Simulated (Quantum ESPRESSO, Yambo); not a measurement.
# Excitons of SnSe (puckered monolayer (GeS type)): kernels and approximations, part 2 of 4

Wanted: excitons and ε₂ of SnSe (puckered monolayer (GeS type)), with cost.

Quantum ESPRESSO 7.5 and Yambo 5.3.0; PBE and many-body steps on it, plane waves. Known limits of the many-body steps: not at the basis limit; no spin-orbit coupling; bindings not settled in the k mesh.

So far. Step 4 (Screening and self-energy, 4×6×1 mesh, 120 bands …): The gap on the mesh goes from 1.56 eV to 2.25 eV, a correction of +0.69 eV. Step 5 (Empty states on the mesh, 4×6×1 mesh, 77 bands): On this mesh the gap is 1.562 eV.

**7. Excitons**

Light makes an electron and a hole together. The Bethe-Salpeter equation adds their screened attraction and their exchange, in a window of bands around the gap.

This step: Bethe-Salpeter equation on PBE with a scissors shift, plane waves, norm-conserving pseudopotentials.

bse2.in

```
optics
bss
bse
em1s
dipoles
rim_cut
rim_w
RandQpts= 3000000
RandGvec= 100 RL
CUTGeo= "slab z"
RandGvecW= 9 RL
Chimod= "HARTREE"
BSKmod= "SEX"
BSEmod= "resonant"
BSSmod= "d"
BSENGexx= 20 Ry
BSENGBlk= 4 Ry
% BSEQptR
 1 | 1 |
%
% BSEBands
 45 | 50 |
%
% BEnRange
 0 | 5 | eV
%
% BDmRange
 0.05 | 0.05 | eV
%
BEnSteps= 101
% BLongDir
 1 | 0 | 0 |
%
% BndsRnXs
 27 | 77 |
%
NGsBlkXs= 4 Ry
% LongDrXs
 1 | 1 | 0 |
%
% KfnQP_E
 0.71 | 1.0 | 1.0 |
%
WRbsWF
FFTGvecs= 47 Ry
```

Run with:

```sh
$ OMP_NUM_THREADS=2 mpirun -n 4 yambo -F bse2.in -J bse2 -C bse2 > bse2.log
```

Output:

```text
 Yambo, version 5.3.0

 [02] CORE Variables Setup
 =========================

  [... cell, symmetries and grids as in the set-up ...]

  [02.05] Energies & Occupations
  ==============================

  [X] === General ===
  [X] Electronic Temperature                        :  0.000000  0.000000 [eV K]
  [X] Bosonic    Temperature                        :  0.000000  0.000000 [eV K]
  [X] Finite Temperature mode                       : no
  [X] El. density                                   :  0.34920E+24 [cm-3]
  [X] Fermi Level                                   :  1.440732 [eV]

  [X] === Gaps and Widths ===
  [X] Conduction Band Min                           :  1.562445 [eV]
  [X] Valence Band Max                              :  0.000000 [eV]
  [X] Filled Bands                                  :   46
  [X] Empty Bands                                   :   47   77
  [X] Direct Gap                                    :  1.616400 [eV]
  [X] Direct Gap localized at k                     :   9
  [X] Indirect Gap                                  :  1.562445 [eV]
  [X] Indirect Gap between kpts                     :   9   4
  [X] Last valence band width                       :  1.480652 [eV]
  [X] 1st conduction band width                     :  1.980945 [eV]

 [03] Transferred momenta grid and indexing
 ==========================================

 [BZ sampling] Q-grid is User defined and/or read from the database

 IBZ Q-points                                      :  12
 BZ  Q-points                                      :  24

 K/Q-points units:
 rlu = crystal or reduced units; cc = cartesian coordinates; iku = interal k-units

 Q [ 1]         [rlu]:  0.000000  0.000000  0.000000
 Q [ 2]         [rlu]:  0.000000  0.166667  0.000000
 Q [ 3]         [rlu]:  0.000000  0.333333  0.000000
 Q [ 4]         [rlu]:  0.000000 -0.500000  0.000000
 Q [ 5]         [rlu]:  0.250000  0.000000  0.000000
 Q [ 6]         [rlu]:  0.250000  0.166667  0.000000
 Q [ 7]         [rlu]:  0.250000  0.333333  0.000000
 Q [ 8]         [rlu]:  0.250000 -0.500000  0.000000
 Q [ 9]         [rlu]: -0.500000  0.000000  0.000000
 Q [10]         [rlu]: -0.500000  0.166667  0.000000
 Q [11]         [rlu]: -0.500000  0.333333  0.000000
 Q [12]         [rlu]: -0.500000 -0.500000  0.000000

  [03.01] X + BSE indexes
  =======================

   [03.01.01] Sigma indexes
   ========================

 [04] Coloumb potential Random Integration (RIM)
 ===============================================

 Performing RIM of v_slab

  [04.01] RIM initialization
  ==========================

  * Diagonal components only detected *

  8 x (sBL volume)        :  0.046505 [a.u.]
  sBZ random points       :  3000000
  Points outside the sBZ  :  24001885
  RL volume               :  0.139516 [a.u.]
  Integrated volume       :  0.139505 [a.u.]

  [04.02] RIM integrals
  =====================

  Gamma point sphere radius             :  0.039475 [a.u.]
  Points outside the sphere             :  2398781
  [Int_sBZ(q=0) 1/q^2]*(Vol_sBZ)^(-1/3) =:  7.318591
                                 should be <:  7.795600

  Summary of Coulomb integrals for non-metallic bands |Q|[au] RIM/Bare

  Q [1] 0.100000E-4 0.938811 * Q [2] 0.129001 0.820187
  Q [5] 0.189743 1.073166 * Q [6] 0.229442 1.040975
  Q [3] 0.258003 0.975900 * Q [7] 0.320262 1.016044
  Q [9] 0.379485 1.044389 * Q [4] 0.387004 1.000520
  Q [10] 0.400812 1.037260 * Q [8] 0.431016 1.009344
  Q [11] 0.458884 1.024029 * Q [12] 0.542016 1.014174
  Non-periodic chartesian directions : none
  Optical renormalization            :  26.45617 [au]
  Polarizability dimension           : length

 [05] Coloumb potential CutOffslab
 =================================

 Cut directionsZ
 Slab Cutoff:Z
 Symmetry test passed : yes

 [06] External/Internal QP corrections
 =====================================

 [QP_apply] Action to be applied: USER defined scissor

  [06.01]  QP corrections report
  ==============================

  [K+QP] === General ===
[...]
[08] Static Dielectric Matrix
 =============================

 [WR./bse2//ndb.em1s]------------------------------------------------------------
  Brillouin Zone Q/K grids (IBZ/BZ)                :  12  24  12  24
  RL vectors                                       :   9635 [WF]
  Coulomb cutoff potential                         : slab z
  Electronic Temperature                           :  0.000000 [K]
  Bosonic    Temperature                           :  0.000000 [K]
  Static diel. fun.  energies                      : Perdew, Burke & Ernzerhof(X)+Perdew, Burke & Ernzerhof(C)
  wavefunctions                                    : Perdew, Burke & Ernzerhof(X)+Perdew, Burke & Ernzerhof(C)
  Global Gauge                                     : length
  X matrix size                                    :  257
  X band range                                     :   27   77
  X e/h energy range                               : -1.000000 -1.000000 [eV]
  X Time ordering                                  : T
  X Hxc Kernel                                     : HARTREE
  X Drude frequency                                :  0.000000  0.000000
  X poles                                          :  100.0000 [o/o]
  RL vectors in the sum                            :   9635
  [r,Vnl] included                                 : yes
  Field direction                                  :  0.707107E-5  0.707107E-5   0.00000
  BZ energy Double Grid                            : no
  BZ energy DbGd points                            : 0
  BZ Q point size factor                           : -1.000000
  X Optical Averaged directions                    : none

 [09] Bethe Salpeter Equation driver
 ===================================

 [WARNING] Coulomb cutoff at q=0. Default/Suggested Lkind= bar

  [09.01] Bethe Salpeter Equation @q1
  ===================================

   [09.01.01] Transition pre-analysis @q1
   ======================================

   [09.01.02] Transition Groups build-up @q1
   =========================================

   [BSK] Transition groups (total):  24
   [BSK] Size (resonant):  192
   [BSK]         (total):  192
   [BSK] N. of matrices :  1

   [09.01.03] Loading Dipoles @q1
   ==============================

   [09.01.04] Independent Particles properties @q1
   ===============================================

   Optical renormalization       :  26.45617 [a.u.]
   Polarizability dimension      : length

   ==========================================================

   [BSE] Exchange components :  2653
   [BSE] Correlation components :   257   817

    [09.01.05.01] RIM-W interpolation
    =================================

    [WARNING] RIM-W works only for 2D semiconductors with slab cutoff
    Found compatible q grid: 2D
    q_min[ 1 ]:  0.250000  0.000000  0.000000 [rlu]
     0.250000  0.000000  0.000000 [iku]
    q_min[ 2 ]:  0.000000  0.166667  0.000000 [rlu]
     0.000000  0.166667  0.000000 [iku]
    G-vectors :   9
    G-vectors loaded:   95
    Number of interpolated frequencies:  1

    Evaluating coefficients q = 0

    [09.01.05.02] RIM-W integrals
    =============================

    8 x (sBL volume)        :  0.046505 [a.u.]
    sBZ random points       :  3000000
    Points outside the sBZ  :  24001885
    RL volume               :  0.139516 [a.u.]
    Integrated volume       :  0.139505 [a.u.]

    [09.01.05.03] RIM integrals
    ===========================

    Comparison between head Wc = W - v averages: < Wc > [au] RIM-W/RIM

     < -Wc [Q = 1] > 0.384651E-1 0.534598E-4 * < -Wc [Q = 2] > 0.009753 0.009842
     < -Wc [Q = 3] > 0.002249 0.002236 * < -Wc [Q = 4] > 0.815541E-3 0.811297E-3
     < -Wc [Q = 5] > 0.005411 0.005206 * < -Wc [Q = 6] > 0.003244 0.003062
     < -Wc [Q = 7] > 0.001313 0.001275 * < -Wc [Q = 8] > 0.603196E-3 0.597017E-3
     < -Wc [Q = 9] > 0.915599E-3 0.889304E-3 * < -Wc [Q = 10] > 0.774345E-3 0.755832E-3
     < -Wc [Q = 11] > 0.508456E-3 0.497867E-3 * < -Wc [Q = 12] > 0.302449E-3 0.295808E-3

    Comparison between head Wc = W - v averages: < Wc > [au] RIM-W/RIM

     < -Wc [G = 1,G`=0] > 0.384651E-1 0.534598E-4 * < -Wc [G = 2,G`=0] >-0.001329 0.000000
     < -Wc [G = 3,G`=0] >-0.001329 0.000000 * < -Wc [G = 4,G`=0] >-0.371696E-4  0.00000
     < -Wc [G = 5,G`=0] >-0.371690E-4  0.00000 * < -Wc [G = 6,G`=0] > 0.133603E-3  0.00000
     < -Wc [G = 7,G`=0] > 0.133599E-3  0.00000 * < -Wc [G = 8,G`=0] > 0.260675E-8  0.00000
     < -Wc [G = 9,G`=0] > 0.146153E-8  0.00000

    [09.01.05.04] Screened interaction header I/O
    =============================================

    [09.01.05.05] Main kernel loop
    ==============================

    [09.01.05.06] Wave-Function Phases
    ==================================

    [BSE] WF phases found       :  63.19444 [o/o]

   [09.01.06] BSE solver(s) @q1
   ============================

   [09.01.07] Diago Solver @q1
   ===========================

 [12] Game Over & Game summary
```

Numbers from this step:

```
transitions in the window                                      : 192
direct gap of the transition levels                            : 2.326 eV
lowest state                                                   : 1.565 eV
first strong exciton (over a fiftieth of the strongest listed) : 1.586 eV
binding of the lowest state below the direct gap               : 0.7617 eV
```

The lowest state lies at 1.565 eV, 0.762 eV under the direct gap.

Lines within 3 meV are set at the lowest of them, and the highest group, which the list may cut short, is left out. Exciton lines, with heights relative to the strongest:

| position (eV) | lines merged | strength, relative |
| --- | --- | --- |
| 1.565 | 1 | 0.0 |
| 1.586 | 1 | 19 |
| 1.595 | 1 | 1.1 |
| 1.601 | 1 | 0.0 |
| 1.606 | 1 | 0.0 |
| 1.620 | 1 | 0.3 |
| 1.627 | 1 | 0.0 |
| 1.694 | 1 | 0.0 |
| 1.700 | 1 | 0.7 |
| 1.892 | 1 | 0.0 |
| 2.099 | 1 | 5.3 |
| 2.167 | 1 | 0.0 |
| 2.176 | 3 | 34 |
| 2.188 | 2 | 0.0 |
| 2.201 | 1 | 1.4 |
| 2.271 | 1 | 0.0 |
| 2.279 | 3 | 100 |
| 2.289 | 1 | 0.0 |

The Im polarisability of the sheet has structure finer than the step of the table below, so its rows give means over 0.2 eV, whole bins alone (the curve runs from 0 to 5 eV). Peaks (eV: height): BSE 1.60: 19.5, 2.30: 112; no electron-hole interaction 3.10: 112.

Sheet polarisability (bohr); field along x; broadening 0.05 eV; transition window only. Limits: finite bands, cutoff and mesh; no spin-orbit coupling; exciton not shown settled in the k mesh. Table of Im polarisability of the sheet by photon energy; means over each step:

```
photon energy (eV)    BSE  no electron-hole interaction
               0.2  0.147                        0.0715
               0.4  0.184                        0.0828
               0.6  0.237                        0.0970
               0.8  0.319                         0.115
               1.0  0.465                         0.140
               1.2  0.797                         0.174
               1.4   2.49                         0.223
               1.6   12.0                         0.300
               1.8   3.92                         0.441
               2.0   10.1                         0.800
               2.2   66.9                          4.02
               2.4   52.3                          7.81
               2.6   18.4                          2.68
               2.8   5.38                          6.57
               3.0   1.83                          54.9
               3.2   3.65                          62.7
               3.4   1.17                          22.4
               3.6  0.600                          6.35
               3.8  0.990                          2.53
               4.0   1.36                          5.09
               4.2  0.969                          1.08
               4.4   1.37                         0.785
               4.6   2.35                          1.28
               4.8  0.571                          1.66
```

**8. Triplet (no exchange term)**

bse3.in, as its differences from bse2.in of step 7:

```diff
@@ -15,3 +15,3 @@
 BSSmod= "d"
-BSENGexx= 20 Ry
+BSENGexx= 1 RL
 BSENGBlk= 4 Ry
```

Run with:

```sh
$ OMP_NUM_THREADS=2 mpirun -n 4 yambo -F bse3.in -J bse3,bse2_W -C bse3 > bse3.log
```

Output:

```text
 Yambo, version 5.3.0

 [02] CORE Variables Setup
 =========================

  [... cell, symmetries and grids as in the set-up ...]

  [02.05] Energies & Occupations
  ==============================

  [X] === General ===
  [X] Electronic Temperature                        :  0.000000  0.000000 [eV K]
  [X] Bosonic    Temperature                        :  0.000000  0.000000 [eV K]
  [X] Finite Temperature mode                       : no
  [X] El. density                                   :  0.34920E+24 [cm-3]
  [X] Fermi Level                                   :  1.440732 [eV]

  [X] === Gaps and Widths ===
  [X] Conduction Band Min                           :  1.562445 [eV]
  [X] Valence Band Max                              :  0.000000 [eV]
  [X] Filled Bands                                  :   46
  [X] Empty Bands                                   :   47   77
  [X] Direct Gap                                    :  1.616400 [eV]
  [X] Direct Gap localized at k                     :   9
  [X] Indirect Gap                                  :  1.562445 [eV]
  [X] Indirect Gap between kpts                     :   9   4
  [X] Last valence band width                       :  1.480652 [eV]
  [X] 1st conduction band width                     :  1.980945 [eV]

 [03] Transferred momenta grid and indexing
 ==========================================

 IBZ Q-points                                      :  12
 BZ  Q-points                                      :  24

 K/Q-points units:
 rlu = crystal or reduced units; cc = cartesian coordinates; iku = interal k-units

 Q [ 1]         [rlu]:  0.000000  0.000000  0.000000
 Q [ 2]         [rlu]:  0.000000  0.166667  0.000000
 Q [ 3]         [rlu]:  0.000000  0.333333  0.000000
[...]
[K+QP] Direct Gap                                 :  2.326400 [eV]
  [K+QP] Direct Gap localized at k                  :   9
  [K+QP] Indirect Gap                               :  2.272445 [eV]
  [K+QP] Indirect Gap between kpts                  :   9   4
  [K+QP] Last valence band width                    :  1.480652 [eV]
  [K+QP] 1st conduction band width                  :  1.980945 [eV]

  [coarse-grid] Minimum Bare Gap        [ev]:  1.562445
  [coarse-grid] Minimum Gap Correction  [ev]:  0.710000

  Eqp @ K [ 1]
  -207.3151 -207.3151 -146.7987 -146.7987 -146.7970 -146.7970 -146.7812 -146.7812
  -129.0553 -129.0553  -84.8428  -84.8428  -84.8427  -84.8426  -84.8047  -84.8047
  -46.96983 -46.96981 -46.96934 -46.96927 -46.95701 -46.95696 -46.95298 -46.95290
[...]
12.95771  12.97958  14.36774  14.50266  14.60816
  Eqp @ K [ 2]
[...]
13.12678  13.22612  13.45928  13.72954  14.92649
  Eqp @ K [ 3]
[...]
14.01488  14.19769  14.30331  14.63034  14.97920
[...]
Eqp @ K [ 8]
[...]
Eqp @ K [ 9]
[...]
11.59193  11.59193  12.48001  12.48001  13.15075  13.15075  13.72826  13.72826
   14.07606  14.07606  14.59813  14.59814  14.69368
     [... 25 further rows ...]
   11.38280  11.38280  11.47173  11.47173  11.96994  11.96994  13.63623  13.63624
   13.98242  13.98242  14.19684  14.19685  14.90508

 [07] Dipoles
 ============

  [07.01] Setup: observables and procedures
  =========================================

  [WARNING] [r,Vnl^pseudo] included in position and velocity dipoles.

  [WARNING] In case H contains other non local terms, these are neglected

 [08] Static Dielectric Matrix
 =============================

    [09.01.05.03] Main kernel loop
    ==============================

    [09.01.05.04] Wave-Function Phases
    ==================================

    [BSE] WF phases found       :  63.19444 [o/o]

   [09.01.06] BSE solver(s) @q1
   ============================

   [09.01.07] Diago Solver @q1
   ===========================

 [12] Game Over & Game summary
```

The lowest triplet lies at 1.534 eV; without spin-orbit coupling triplets are dark, so no spectrum is read.

**9. Empty states on the mesh, 6×6×1 mesh, 77 bands**

This step: Quantum ESPRESSO 7.5; DFT, PBE, plane waves, norm-conserving pseudopotentials.

pw.in

```
&control
  calculation = 'nscf'
  prefix = 'x'
  outdir = 'o'
  pseudo_dir = 'pseudo'
/
&system
  ibrav = 0
  nat = 4
  ntyp = 2
  ecutwfc = 104.0
  nbnd = 77
  force_symmorphic = .true.
/
&electrons
  conv_thr = 1e-9
  electron_maxstep = 80
  diago_full_acc = .true.
  diago_thr_init = 5e-6
/
ATOMIC_SPECIES
  Sn 118.71 Sn.upf
  Se 78.971 Se.upf
CELL_PARAMETERS angstrom
  4.3808270410 0.0000000000 0.0000000000
  0.0000000000 4.2957136340 0.0000000000
  0.0000000000 0.0000000000 14.0000000000
ATOMIC_POSITIONS crystal
  Sn 0.0736419225 0.0000000000 0.5977186340
  Se 0.5263580775 0.5000000000 0.5967975311
  Sn 0.5736419225 0.5000000000 0.4022822360
  Se 0.0263580775 0.0000000000 0.4032033388
K_POINTS automatic
  6 6 1 0 0 0
```

Run with:

```sh
$ OMP_NUM_THREADS=1 mpirun -n 8 pw.x -nk 4 -in pw.in > pw.out
```

Output:

```text
[banner, memory and clock lines left out]
Program PWSCF v.7.5 starts

     Atomic positions and unit cell read from directory:
     o/x.save/

     Message from routine setup:
     using ibrav=0 with symmetry is DISCOURAGED, use correct ibrav instead

     bravais-lattice index     =            0
     lattice parameter (alat)  =       8.2786  a.u.
     unit-cell volume          =    1777.9358 (a.u.)^3
     number of atoms/cell      =            4
     number of atomic types    =            2
     number of electrons       =        92.00
[...]
k = 0.0000 0.3399 0.0000 ( 31858 PWs)   bands (ev):

  -205.8744-205.8744-145.3580-145.3580-145.3563-145.3563-145.3405-145.3404
  -127.6146-127.6146 -83.4021 -83.4021 -83.4019 -83.4019 -83.3640 -83.3640
[...]
8.5142   9.3547   9.4354   9.8735  10.2723  11.4537  11.5664  12.1313
    12.2391  12.5797  12.6614  13.5831  13.8376  13.9779  14.2862  14.6219
    14.7456  14.9284  15.0340  15.3611  15.7099

          k = 0.0000-0.5099 0.0000 ( 31910 PWs)   bands (ev):

     [... further k-points ...]

     highest occupied, lowest unoccupied level (ev):     1.4885    3.0032

     XML data file, pseudopotentials, collected wavefunctions
```

It took 26 s on 8 MPI ranks; peak memory 1.6 GiB; 3.5 min of CPU time.

This step gave:

```
gap                                                           : 1.515 eV
k of the valence top                                          : 0.3333, 0, 0
k of the conduction bottom                                    : 0, -0.5, 0
least direct gap                                              : 1.616 eV
k points computed                                             : 16
lowest point of the top converged band, above the valence top : 13.78 eV
```

On this mesh the gap is 1.515 eV.

**10. Conversion and set-up**

This step: Yambo 5.3.0; conversion and set-up on PBE, plane waves, norm-conserving pseudopotentials.

Run with:

```sh
$ (cd o/x.save; p2y > p2y.log; mv SAVE ../..); yambo > setup.log
```

Output:

```text
 Yambo, version 5.3.0

 [02] CORE Variables Setup
 =========================

  [02.01] Unit cells
  ==================

  Cell kind             :  Unknown
  Atoms in the cell     :  Sn  Se
  number of Sn atoms    :  2
  number of Se atoms    :  2

  List of atomic masses
  Mass of Sn    :  118.7100
  Mass of Se    :  78.97100

  List of atomic coordinates    : [cc]
  Sn1       :   0.60965   0.00000  15.81334  order 1
  Sn2       :   4.74893   4.05886  10.64285  order 3
  Se1       :   4.35749   4.05886  15.78897  order 2
  Se2       :   0.21821   0.00000  10.66721  order 4

[...]
K/Q-points units:
 rlu = crystal or reduced units; cc = cartesian coordinates; iku = interal k-units

 Q [ 1]         [rlu]:  0.000000  0.000000  0.000000
 Q [ 2]         [rlu]:  0.000000  0.166667  0.000000
 Q [ 3]         [rlu]:  0.000000  0.333333  0.000000
[...]
Q [ 8]         [rlu]:  0.166667 -0.500000  0.000000
 Q [ 9]         [rlu]:  0.333333  0.000000  0.000000
 Q [10]         [rlu]:  0.333333  0.166667  0.000000
     [... 4 further rows ...]
 Q [15]         [rlu]: -0.500000  0.333333  0.000000
 Q [16]         [rlu]: -0.500000 -0.500000  0.000000

  [03.01] X indexes
  =================

   [03.01.01] Sigma indexes
   ========================

 [06] Game Over & Game summary
```

(Part 2 of 4 ends here.)

[Paths, hosts, dates, memory and timing lines, banners, echoed tables and standing remarks are left out of the program output.]

[Logs are printed without paths, hosts, clocks, repeated set-up lines and the standing remarks that a program may print on its own settings, such as how far it seeks lower states.]

[Runs of the session that timed out or met a known fault of the program may be left out.]

[Hosts, paths, dates, database ids (printed as entryN), source tags and the programs' standing remarks are cut or masked in the printed files.]
